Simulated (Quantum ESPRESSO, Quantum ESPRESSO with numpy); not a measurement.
```
Carriers in SnI2 (invented, fluorite type)
1.0
     0.00000    3.84507    3.84507
     3.84507    0.00000    3.84507
     3.84507    3.84507    0.00000
Sn I
1 2
Direct
  0.00000 0.00000 0.00000
  0.25000 0.25000 0.25000
  0.75000 0.75000 0.75000
# method: DFT PBEsol, scalar-relativistic, plane waves, PseudoDojo norm-conserving pseudopotentials
# program: Quantum ESPRESSO 7.5 and Quantum ESPRESSO with numpy post-processing
# settings of one run: cutoff 72 Ry, 6×6×6 k-mesh, fixed occupations, SCF threshold 1.00e-11 Ry
# cost: 8 runs, 5.1 min in all on 4 MPI ranks of Arm Neoverse V1, shared host (the runs of this entry)
# notes: The structure was built from a prototype and need not be the compound’s stable phase. Semilocal functionals usually give gaps that are too small, and light masses that are too light along with them. Spin–orbit coupling is left out, which can shift and split bands of the heavier elements. The structure was built on a prototype and is not known to exist; its stability against other structures was not tested.
# gap: 1.306 eV, indirect
# valence-band maximum: X
# conduction-band minimum: Γ–X at 0.45
# electron masses (mₑ): 0.253, 0.253, 0.758
# electron valleys: 6
# hole masses (mₑ): 0.269, 2.49, 2.49
# hole valleys: 3
# Seebeck coefficient at 300 K, n-type 1e19 cm⁻³ (x, y, z): -314, -314, -314 µV/K
# Seebeck coefficient at 300 K, p-type 1e19 cm⁻³ (x, y, z): 421, 421, 421 µV/K
```

[Launcher and loader lines and one remark on files are left out of these logs.]

[Logs are printed without paths, hosts, clocks, repeated set-up lines and the standing remarks that a program may print on its own settings, such as how far it seeks lower states.]

[Hosts, paths, dates, database ids (printed as entryN), source tags and the programs' standing remarks are cut or masked in the printed files.]
